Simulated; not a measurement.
## Phonon-limited resistivity of AlNi3 (Pm-3m)

How good a conductor is AlNi3 (Pm-3m) when only phonons scatter, and how much computing does the answer need?

Program: an electronic-structure code. Level of theory: DFT PBE, scalar-relativistic, plane waves, PAW; PAW set soft_1. Results are calculated unless marked as measured.

## (1) The starting structure

The structure is cubic, space group Pm-3m (No. 221). The conventional cell has a = 3.523 Å, b = 3.523 Å, c = 3.523 Å, α = 90.00°, β = 90.00°, γ = 90.00°. Al has 12 Ni at 2.49 Å nearest. Ni has 4 Al at 2.49 Å and 8 Ni at 2.49 Å nearest. Farther neighbours are not listed.

Coordinates:

```cif
data_structure
_symmetry_space_group_name_H-M 'Pm-3m'
_symmetry_Int_Tables_number 221
_cell_length_a 3.5231
_cell_length_b 3.5231
_cell_length_c 3.5231
_cell_angle_alpha 90.000
_cell_angle_beta 90.000
_cell_angle_gamma 90.000
_cell_volume 43.73
loop_
_atom_site_label
_atom_site_type_symbol
_atom_site_symmetry_multiplicity
_atom_site_Wyckoff_symbol
_atom_site_fract_x
_atom_site_fract_y
_atom_site_fract_z
_atom_site_occupancy
Al1 Al 1 a 0.00000 0.00000 0.00000 1
Ni1 Ni 3 c 0.00000 0.50000 0.50000 1
```

## (2) Quick single point

One cheap point first: pressure, gap and cost.

Contents of input.yaml:

```yaml
crystal:
  lattice:
    - [3.5230547267, 0.0, 0.0]
    - [0.0, 3.5230547267, 0.0]
    - [0.0, 0.0, 3.5230547267]
  atoms:
    - { symbol: Al, position: [0.0, 0.0, 0.0] }
    - { symbol: Ni, position: [0.0, 0.5, 0.5], spin: 2.0 }
    - { symbol: Ni, position: [0.5, 0.0, 0.5], spin: 2.0 }
    - { symbol: Ni, position: [0.5, 0.5, 0.0], spin: 2.0 }
kpoints:
  mp_grid: { grid: [6, 6, 6] }
hamiltonian:
  xc: pbe
  pseudopotentials: { kind: paw, paw: { folder: soft_1 } }
scf:
  occupations: { method: gaussian, width: 0.1 }
  lower_state_search: "off"
output:
  forces: true
  stress: true
  eigenvalues: true
  populations: true
magnetization:
  spin_polarized: true
```

Command:

```console
> dft run input.yaml --threads 16 --pin off --max-ram 92160MiB --backend cuda --events-out ev --progress --plain --runs-dir out --max-vram 78GiB
```

Numbers of over 12 decimals in the logs are rounded to 6 here.

The log of the run:

```text
[the first part of the log is left out]
  E_hartree    = 5210.620163
  E_xc         = -380.018773
  E_vxc        = -471.023684  (∫ρ·V_xc dr)
  E_paw        = -5439.632674  (= ΣΔE_a)
  E_vpaw       = -1800.675727  (= ΣTr[D̂ρ^β])
  E_aug_tail   = 0.003181  (compensation charges beyond the density's cutoff)
  E_ewald      = -8388.179542
  E_smearing   = -0.014621  (= −TS)
  E_closure    = 0.000000  (closes the sum)
  Σ components = -18058.381656   (vs F -18058.381656, Δ=0.00e0)
--- Forces (eV/Å), atoms counted from 1 ---
  atom   1  Al     0.00000000    -0.00000000    -0.00000000
  atom   2  Ni    -0.00000000    -0.00000000     0.00000000
  atom   3  Ni     0.00000000     0.00000000     0.00000000
  atom   4  Ni     0.00000000    -0.00000000     0.00000000
  max |Σ_I F_I| component: 1.36e-26 eV/Å
--- Stress (GPa, compression-positive) ---
        7.346446       0.000000       0.000000
        0.000000       7.346446       0.000000
        0.000000       0.000000       7.346446
  P = ⅓ Tr σ = 7.3464 GPa (73.464 kbar)
--- Band table (eV; the first three rows and the last of 40) ---
  k-point 0 ↑: bands = ["-86.9025", "-86.8687", "-86.8687", "-47.3588", "-47.3588", "-47.3588", "-47.2698", "-47.2698", "-47.2698", "-47.2112", "-47.2112", "-47.2112", "6.0757", "11.7636", "12.4693", "12.4693", "12.8255", "12.8255", "12.8255", "14.8534", "14.8534", "14.8534", "15.7088", "15.7088", "16.0353", "16.2081", "16.2081", "16.2081", "17.1268", "17.1268", "17.1268", "22.9809", "22.9809", "23.8498", "28.7293", "28.7293", "28.7293", "30.4645"]
  k-point 1 ↑: bands = ["-86.9005", "-86.8706", "-86.8686", "-47.3532", "-47.3532", "-47.3495", "-47.2714", "-47.2714", "-47.2702", "-47.2215", "-47.2153", "-47.2153", "6.4217", "11.8231", "12.2795", "12.6862", "12.8849", "12.8849", "12.9052", "14.6661", "14.6661", "14.7661", "15.4765", "15.6582", "15.6582", "15.7096", "15.9092", "16.0749", "16.2084", "18.1182", "18.1182", "22.9466", "23.5256", "25.2565", "27.0915", "27.0915", "27.8776", "29.2420"]
  k-point 2 ↑: bands = ["-86.8954", "-86.8758", "-86.8686", "-47.3401", "-47.3401", "-47.3238", "-47.2765", "-47.2765", "-47.2710", "-47.2491", "-47.2235", "-47.2235", "7.4231", "10.8635", "12.4189", "13.0308", "13.0308", "13.0929", "13.2244", "14.2922", "14.2922", "14.5632", "14.7255", "15.1872", "15.1872", "15.3350", "15.4990", "15.7676", "16.2090", "19.8281", "19.8281", "22.8593", "23.8935", "24.3703", "24.3703", "26.0207", "27.6150", "29.2306"]
  k-point 19 ↓: bands = ["-86.5356", "-86.5356", "-86.5356", "-47.0400", "-47.0400", "-47.0400", "-47.0138", "-46.9121", "-46.9121", "-46.9121", "-46.8242", "-46.8242", "10.5235", "12.3629", "12.3629", "12.3629", "14.1186", "14.1186", "14.1186", "14.4227", "14.4227", "14.4227", "15.0840", "15.0840", "15.0840", "15.3793", "15.3793", "15.9680", "16.4231", "16.4231", "16.4231", "19.9818", "20.6314", "20.6314", "20.6314", "34.5590", "34.5590", "36.4859"]
--- Löwdin populations: 4 sites ---
  site symbol       q [e]    m [muB]
     0     Al      3.5512    -0.0507
     1     Ni     17.6206     0.2686
     2     Ni     17.6206     0.2686
     3     Ni     17.6206     0.2686
  spilling = 0.010301 (of n_electrons = 57.000000)
```

Wall time 1.3 s (1 × NVIDIA GB200 with 16 threads of Arm Neoverse V2, shared host); peak memory 1.1 GiB.

Numbers from this step:

```
magnetization          : 0.7257 μB
absolute magnetization : 0.9252 μB
site moments           : -0.01844, 0.2711, 0.2711, 0.2711 μB
pressure               : 7.346 GPa
volume per atom        : 10.93 Å³/atom
metallic on mesh       : yes
gap on the k-mesh      : 0 eV
```

The start is at 7.3 GPa on this mesh and has no gap.

## (3) Relaxing cell and atoms

Lattice constant and positions set the bands and the force constants, so the cell is relaxed first.

input.yaml, the sections that differ from step 2:

```yaml
crystal:
  lattice:
    - [3.5230547267, 0.0, 0.0]
    - [0.0, 3.5230547267, 0.0]
    - [0.0, 0.0, 3.5230547267]
  atoms:
    - { symbol: Al, position: [0.0, 0.0, 0.0] }
    - { symbol: Ni, position: [0.0, 0.5, 0.5], spin: 0.3 }
    - { symbol: Ni, position: [0.5, 0.0, 0.5], spin: 0.3 }
    - { symbol: Ni, position: [0.5, 0.5, 0.0], spin: 0.3 }
kpoints:
  mp_grid: { grid: [8, 8, 8] }
scf:
  occupations: { method: gaussian, width: 0.1 }
relax:
  adjacent_minimum: "off"
  f_tol: 0.005
  max_steps: 80
  cell: { stress_tol: 0.05 }
# hamiltonian, output, magnetization: as in step 2
```

The log of the run:

```text
[...]
concurrent solve slots: 14 of 16 are kept, ahead of what memory takes: no pass of the eigensolver takes more rounds on 14
[...]
Crystal: 4 atoms, lattice volume = 43.728 Å³
Basis set: ecut = 420 eV, 847 PW (Γ), exchange–correlation on 48×48×48 points (8 copies of the dense FFT grid, shifted against one another)
Bands: 35, of which v1, the nominal top of the filled ones, is band 29 counted from 1 (28 counted from 0)
Symmetry: 48 space group operations
[...]
k-points: 35 of 512
[...]
Starting moments: Σ|m| = 0.9 μB on 3 of 4 sites
[...]
SCF iter   1: F=—  HF=-18055.741341 eV  |F-HF|=—  |Δ(HF+E_count)|=         —  Δρ=5.06e-2 (↑4.10e-2 ↓5.06e-2)  dr2=1.95e0  dr2_m=1.49e-2  M=0.775 μB ∫|m|=0.907 μB  β_m=0.30  ethr=3.10e-3  ⟨swp⟩=5.1  Hψ=8415  notcnv=0
[...]
spin=Collinear: Kerker preconditioning applied to the charge; magnetization (m = ρ↑ − ρ↓) channel mixes plain (no charge-response kernel on spin).
SCF iter   2: F=—  HF=-18055.510163 eV  |F-HF|=—  |Δ(HF+E_count)|=   2.31e-1  Δρ=1.55e-2 (↑1.44e-2 ↓1.55e-2)  dr2=2.47e-1  dr2_m=1.59e-2  M=0.824 μB ∫|m|=0.951 μB  β_m=0.31  ethr=3.10e-3  ⟨swp⟩=2.8  Hψ=4332  notcnv=0  defer=86
[...]
SCF iter   4: F=—  HF=-18057.325417 eV  |F-HF|=—  |Δ(HF+E_count)|=   7.59e-1  Δρ=1.32e-2 (↑1.32e-2 ↓1.05e-2)  dr2=2.83e-1  dr2_m=6.13e-3  M=0.816 μB ∫|m|=0.982 μB  β_m=0.65  ethr=4.33e-4  ⟨swp⟩=2.8  Hψ=3916  notcnv=0  defer=82
[...]
SCF iter  14: F=-18058.376403 eV  HF=-18058.376403 eV  |F-HF|=1.45e-9  |Δ(HF+E_count)|=   1.63e-8  Δρ=1.77e-6 (↑1.63e-6 ↓1.77e-6)  dr2=2.46e-9  dr2_m=5.97e-12  M=0.732 μB ∫|m|=0.916 μB  ethr=1.65e-10  ⟨swp⟩=7.0  Hψ=9770  notcnv=0
SCF 1 converged in 14 iterations: F = -18058.376403 eV  dr2 = 2.46e-9
[...]
relax step   1: F+E_penalty+E_count = -18058.37640293 eV  Δ(F+E_penalty+E_count) = +0.000e0 eV  max|allowed force component| = 6.069e-29 eV/Å  Δτ_max = 0.0000 Å  P = +7.327 GPa  Ω = 43.728 Å³  (14 SCF iters, dr2 threshold 1.00e-7 eV, accepted)
[...]
Crystal: 4 atoms, lattice volume = 44.560 Å³
Basis set: ecut = 420 eV, 895 PW (Γ), exchange–correlation on 48×48×48 points (8 copies of the dense FFT grid, shifted against one another)
[...]
SCF 2 converged in 10 iterations: F = -18058.403802 eV  dr2 = 5.67e-9
[...]
relax step   2: F+E_penalty+E_count = -18058.40380159 eV  Δ(F+E_penalty+E_count) = -2.740e-2 eV  max|allowed force component| = 4.733e-30 eV/Å  Δτ_max = 0.0000 Å  P = +3.462 GPa  Ω = 44.560 Å³  energy of the carried Pulay correction = -4.479e-4 eV  (10 SCF iters, dr2 threshold 4.00e-7 eV, accepted)
[...]
SCF 3 converged in 10 iterations: F = -18058.412116 eV  dr2 = 5.85e-11
relax step   3: F+E_penalty+E_count = -18058.41211591 eV  Δ(F+E_penalty+E_count) = -8.314e-3 eV  max|allowed force component| = 7.212e-29 eV/Å  Δτ_max = 0.0000 Å  P = +0.206 GPa  Ω = 45.333 Å³  energy of the carried Pulay correction = -8.563e-4 eV  (10 SCF iters, dr2 threshold 4.00e-7 eV, accepted)
[...]
relax step   4: F+E_penalty+E_count = -18058.41212211 eV  Δ(F+E_penalty+E_count) = -6.209e-6 eV  max|allowed force component| = 2.924e-29 eV/Å  Δτ_max = 0.0000 Å  P = +0.002 GPa  Ω = 45.384 Å³  energy of the carried Pulay correction = -8.831e-4 eV  (8 SCF iters, dr2 threshold 1.06e-7 eV, accepted)
[...]
SCF 5 converged in 11 iterations: F = -18058.412892 eV  dr2 = 1.08e-12
relax step   5: F+E_penalty+E_count = -18058.41289232 eV  Δ(F+E_penalty+E_count) = -7.702e-4 eV  max|allowed force component| = 1.293e-29 eV/Å  Δτ_max = 0.0000 Å  P = -0.009 GPa  Ω = 45.384 Å³  stress off target by 9.15e-3 GPa  SCF on the basis re-selected at this cell (its energy is not comparable with the rows above)  (11 SCF iters)
basis re-selected at this cell: Δ(F+E_penalty+E_count) = -7.702e-4 eV, ΔP = -0.011 GPa vs the last step (what re-selecting the basis moved, of the pressure what is left beyond the Pulay correction that the steps carried, after the strain that the cell walked since its last selection, with what the two solves' SCF thresholds leave and, on support functions, any second-order correction that the steps lacked; it is no m [...]
SCF converged after 11 iterations
Magnetization: 0.7538 μB (28.8769 up, 28.1231 down)
Absolute magnetization: 0.9496 μB (∫|ρ↑−ρ↓|, with the PAW one-centre terms)
[...]
Per-site moments (μB) at R_I (Å): [(-0.017467, 1.040420), (0.279928, 1.040420), (0.279928, 1.040420), (0.279928, 1.040420)]
Free energy (F): -18058.412892 eV
[...]
Internal energy: -18058.395622 eV  (E = F + TS)
E sigma→0 (E₀):  -18058.404257 eV
Entropy (-TS):   -0.017270 eV (-4.318 meV/atom)
Fermi energy:    15.564231 eV
[...]
--- Stress (GPa, compression-positive) ---
       -0.009148       0.000000      -0.000000
        0.000000      -0.009148      -0.000000
       -0.000000      -0.000000      -0.009148
  P = ⅓ Tr σ = -0.0091 GPa (-0.091 kbar)
--- Band table (eV; the first three rows and the last of 70) ---
  k-point 0 ↑: bands = [... 25 lower, 15.4620, 15.4620, 15.4620, 16.3838, 16.3838, 16.3838, 22.0358, 22.0358, ... 2 higher]
  k-point 1 ↑: bands = [... 25 lower, 15.0986, 15.2244, 15.4622, 15.6892, 16.9927, 16.9927, 22.0255, 22.4292, ... 2 higher]
  k-point 2 ↑: bands = [... 25 lower, 14.8938, 14.9559, 15.0713, 15.4626, 18.1094, 18.1094, 21.9966, 22.6644, ... 2 higher]
  k-point 34 ↓: bands = [... 25 lower, 14.6954, 14.6954, 15.3024, 15.6941, 15.6941, 15.6941, 19.0016, 19.7198, ... 2 higher]
--- Relaxed structure (4 steps of the walk, 4 accepted, 1 SCFs on fresh bases) ---
  F+E_penalty+E_count = -18058.41289232 eV   max|allowed force component| = 1.293e-29 eV/Å   (the final SCF, on the basis selected at the relaxed cell)
  cell:  # Å, volume = 45.3837 Å³
    - [3.566974, 0, 0]
    - [0, 3.566974, 0]
    - [0, 0, 3.566974]
  atoms:
    - { symbol: Al, position: [0, 0, 0] }
    - { symbol: Ni, position: [0, 0.5, 0.5] }
    - { symbol: Ni, position: [0.5, 0, 0.5] }
    - { symbol: Ni, position: [0.5, 0.5, 0] }
--- Löwdin populations: 4 sites ---
  site symbol       q [e]    m [muB]
     0     Al      3.5537    -0.0455
     1     Ni     17.6195     0.2763
     2     Ni     17.6195     0.2763
     3     Ni     17.6195     0.2763
  spilling = 0.010311 (of n_electrons = 57.000000)
```

Wall time 7.3 s (1 × NVIDIA GB200 with 16 threads); peak memory 1.1 GiB.

The steps of the relaxation:

```csv
step,energy less that of the first step (eV),largest force component (eV/Å),pressure (GPa),volume (Å³)
1,0.0000,0.0000,7.33,43.73
2,-0.0274,0.0000,3.46,44.56
3,-0.0357,0.0000,0.21,45.33
4,-0.0357,0.0000,0.00,45.38
5*,-0.0365,0.0000,-0.01,45.38
```

Relaxation steps marked * repeat the geometry before them on a plane-wave basis chosen anew for their cell, so energy and pressure can jump there.

The run keeps the 48 symmetry operations that it works with, so distortions that break them were not tested.

| conventional cell, symmetrised | before | after | change |
| --- | --- | --- | --- |
| a (Å) | 3.523 | 3.567 | +1.2 % |
| b (Å) | 3.523 | 3.567 | +1.2 % |
| c (Å) | 3.523 | 3.567 | +1.2 % |
| volume (Å³/atom) | 10.93 | 11.35 | +3.8 % |

Final coordinates:

```xyz
4
Lattice="3.5670 0.0000 0.0000 0.0000 3.5670 0.0000 0.0000 0.0000 3.5670" Properties=species:S:1:pos:R:3 pbc="T T T"
Al    0.0000    0.0000    0.0000
Ni    0.0000    1.7835    1.7835
Ni    1.7835    0.0000    1.7835
Ni    1.7835    1.7835    0.0000
```

Numbers from this step:

* magnetization: 0.7538 μB
* absolute magnetization: 0.9496 μB
* site moments: -0.01747, 0.2799, 0.2799, 0.2799 μB
* pressure: -0.009148 GPa
* volume per atom: 11.35 Å³/atom

The largest force is now zero by symmetry and the largest stress component 0.0091 GPa, small enough for phonons.

## (4) Electron–phonon run: q 2×2×2, k 6×6×6, scattering 12×12×12

Phonons, couplings and the Boltzmann equation in one run.

Contents of input.yaml:

```yaml
crystal:
  lattice:
    - [3.5669736049, 0.0, 0.0]
    - [0.0, 3.5669736049, 0.0]
    - [0.0, 0.0, 3.5669736049]
  atoms:
    - { symbol: Al, position: [0.0, 0.0, 0.0] }
    - { symbol: Ni, position: [0.0, 0.5, 0.5], spin: 0.31 }
    - { symbol: Ni, position: [0.5, 0.0, 0.5], spin: 0.31 }
    - { symbol: Ni, position: [0.5, 0.5, 0.0], spin: 0.31 }
kpoints:
  mp_grid: { grid: [6, 6, 6] }
hamiltonian:
  xc: pbe
  pseudopotentials: { kind: paw, paw: { folder: soft_1 } }
scf:
  occupations: { method: gaussian, width: 0.15 }
output:
  eigenvalues: true
  populations: true
magnetization:
  spin_polarized: true
phonons:
  method: dfpt
  qmesh: [2, 2, 2]
  temperatures: { t_max: 1000, t_step: 50 }
  qpath:
    path:
      - [[0.0, 0.0, 0.0], [0.0, 0.5, 0.0], [0.5, 0.5, 0.0], [0.0, 0.0, 0.0], [0.5, 0.5, 0.5], [0.0, 0.5, 0.0]]
      - [[0.5, 0.5, 0.5], [0.5, 0.5, 0.0]]
    npoints: 6
  electrical_resistivity:
    mesh: [12, 12, 12]
    temperatures: [20.0, 50.0, 80.0, 100.0, 150.0, 200.0, 273.0, 300.0, 400.0, 500.0, 600.0, 800.0]
```

The log of the run:

```text
[...]
Crystal: 4 atoms, lattice volume = 45.384 Å³
Basis set: ecut = 420 eV, 895 PW (Γ), exchange–correlation on 48×48×48 points (8 copies of the dense FFT grid, shifted against one another)
Bands: 35, of which v1, the nominal top of the filled ones, is band 29 counted from 1 (28 counted from 0)
Symmetry: 48 space group operations
[...]
k-points: 20 of 216
[...]
Starting moments: Σ|m| = 0.93 μB on 3 of 4 sites
[...]
SCF 1 converged in 13 iterations: F = -18058.428320 eV  dr2 = 2.39e-9
[...]
a single point of the input's cell can leave the moments in the input for a lower state (scf.lower_state_search): this run first made a single point of its cell. This run's own SCFs start from the density of the state that the single point found, with the moments in the input. The single point stayed on the moments in the input.
[...]
Stability of the state it starts from, as read at its close in the collinear treatment: not read negative (Ritz values of 1 − χ₀K, real part plus size of imaginary part, from 0.81 to 0.96, by its mixing steps under the symmetry group of the SCF that read it); its run was given moments
Starting moments: Σ|m| = 0.93 μB on 3 of 4 sites; this step starts from the density that it was given
[...]
iter 1 solved again at ethr=7.86e-9 eV; its pass at ethr=3.10e-3 eV (dr2=4.48e-6 eV) is discarded
[...]
SCF iter   2: F=—  HF=-18058.428320 eV  |F-HF|=—  |Δ(HF+E_count)|=   4.45e-6  Δρ=4.88e-7 (↑4.88e-7 ↓2.30e-7)  dr2=2.44e-11  dr2_m=4.77e-11  M=0.690 μB ∫|m|=0.879 μB  β_m=0.57  ethr=1.00e-12  ⟨swp⟩=2.8  Hψ=3102  notcnv=0
[...]
SCF iter   5: F=-18058.428320 eV  HF=-18058.428320 eV  |F-HF|=0.00e0  |Δ(HF+E_count)|=  3.64e-12  Δρ=7.49e-8 (↑2.61e-8 ↓7.49e-8)  dr2=2.74e-12  dr2_m=3.21e-13  M=0.690 μB ∫|m|=0.879 μB  ethr=1.00e-12  ⟨swp⟩=3.8  Hψ=5704  notcnv=0
SCF 2 converged in 5 iterations: F = -18058.428320 eV  dr2 = 2.74e-12
[...]
SCF iter   1: F=—  HF=-18058.427373 eV  |F-HF|=—  |Δ(HF+E_count)|=         —  Δρ=1.31e-7 (↑1.19e-7 ↓1.31e-7)  dr2=1.85e-11  dr2_m=1.38e-13  M=0.690 μB ∫|m|=0.879 μB  β_m=0.30  ethr=4.35e-8  ⟨swp⟩=3.1  Hψ=8968  notcnv=0
[...]
SCF 3 converged in 3 iterations: F = -18058.428320 eV  dr2 = 2.80e-13
[...]
SCF 4 converged in 5 iterations: F = -18058.428320 eV  dr2 = 2.74e-12
[...]
SCF converged after 5 iterations
[...]
Hall coefficient in a weak field at 50 K (a third of the trace): 5.420e-10 m³/C (as a tensor it moves by 14.6 % between the two finest meshes); by each state's relaxation time: 5.329e-10 m³/C; by a constant relaxation time: 1.040e-10 m³/C
  mean free path at 80 K (of a tensor a third of its trace): 171 nm by what each carries, 84.3 by the Fermi surface alone
[...]
the resistivity times a path that all electrons share, by the Fermi surface of the deck's mesh alone (a third of the trace): 1.054e-15 Ω·m²
  not converged in the mesh (λ; λ_tr; the resistivity at 20 K by 14.93 %; the resistivity at 50 K by 28.28 %; the resistivity at 80 K by 31.02 %; the resistivity at 100 K by 31.69 %; the resistivity at 150 K by 32.69 %; the resistivity at 200 K by 33.45 %; the resistivity at 273 K by 34.58 %; the resistivity at 300 K by 35.01 %; the resistivity at 400 K by 36.43 %; the resistivity at 500 K by 37.30 %; the resistivity [...]
  vibrations of 8 cells: unjudged by the run; compare a larger repeat
  the changes of the potential over all sites missed a rigid shift's by 0.00 % (the site terms' by 0.02 %)
--- Löwdin populations: 4 sites ---
  site symbol       q [e]    m [muB]
     0     Al      3.5579    -0.0473
     1     Ni     17.6187     0.2552
     2     Ni     17.6187     0.2552
     3     Ni     17.6187     0.2552
  spilling = 0.010279 (of n_electrons = 57.000000)
```

Elapsed: 41 s, on 1 × NVIDIA GB200 with 16 threads; peak memory 2.8 GiB; 5.8 min of CPU time.

Reading the cycles: dr2 is the Hartree energy of the density residual (eV), the measure of convergence; HF is the Harris–Foulkes estimate of the energy, which meets the free energy F at convergence.

This step gave:

```
magnetization                                                                  : 0.6901 μB
absolute magnetization                                                         : 0.8793 μB
site moments                                                                   : -0.01748, 0.2577, 0.2577, 0.2577 μB
zero point energy                                                              : 0.1603 eV/cell
share of imaginary modes in the plain interpolation between solved wavevectors : 0
highest frequency, solved or plainly interpolated                              : 338.8 cm⁻¹
Debye temperature (second moment)                                              : 421 K
resistivity at 300 K                                                           : 11.76 μΩ cm
resistivity times mean free path                                               : 10.54, 10.54, 10.54 × 10⁻¹⁶ Ω m² (xx, yy, zz)
coupling constant λ, spin up                                                   : 0.1041
coupling constant λ, spin down                                                 : 0.2574
log mean phonon energy ħω_log, spin up                                         : 21.68 meV
log mean phonon energy ħω_log, spin down                                       : 21.84 meV
density of states at the Fermi level, spin up                                  : 0.5489 states/eV a spin and cell
density of states at the Fermi level, spin down                                : 2.58 states/eV a spin and cell
transport coupling constant λ_tr, spin up                                      : 0.1297, 0.1297, 0.1297 (xx, yy, zz)
```

Resistivity, by row:

| T (K) | ρ_xx (μΩ cm) | ρ_yy | ρ_zz | ρ by Ziman's lowest order, mean | ρ by relaxation times, mean | within 2 % of the coarser mesh |
| --- | --- | --- | --- | --- | --- | --- |
| 20 | 0.003097 | 0.003097 | 0.003097 | 0.00716 | 0.004263 | no |
| 50 | 0.2607 | 0.2607 | 0.2607 | 0.4451 | 0.2629 | no |
| 80 | 1.251 | 1.251 | 1.251 | 1.646 | 1.19 | no |
| 100 | 2.175 | 2.175 | 2.175 | 2.626 | 2.039 | no |
| 150 | 4.676 | 4.676 | 4.676 | 5.189 | 4.351 | no |
| 200 | 7.114 | 7.114 | 7.114 | 7.717 | 6.625 | no |
| 273 | 10.53 | 10.53 | 10.53 | 11.33 | 9.822 | no |
| 300 | 11.76 | 11.76 | 11.76 | 12.66 | 10.98 | no |
| 400 | 16.31 | 16.31 | 16.31 | 17.61 | 15.26 | no |
| 500 | 20.85 | 20.85 | 20.85 | 22.68 | 19.55 | no |
| 600 | 25.44 | 25.44 | 25.44 | 27.93 | 23.89 | no |
| 800 | 34.78 | 34.78 | 34.78 | 38.98 | 32.75 | no |

By its own test the run is not converged in the mesh. λ = 0.231 and 11.8 μΩ cm at 300 K. The run's own test puts 35 % between its two finest meshes on the component of the resistivity at 300 K that moves most, so it is not converged. By the run's own test λ of one spin channel moves by 18 % between its two finest scattering meshes.

(Part 1 of 3 ends here.)

[Logs are printed without paths, hosts, clocks, repeated set-up lines and the standing remarks that a program may print on its own settings, such as how far it seeks lower states.]

[Hosts, paths, dates, database ids (printed as entryN), source tags and the programs' standing remarks are cut or masked in the printed files.]
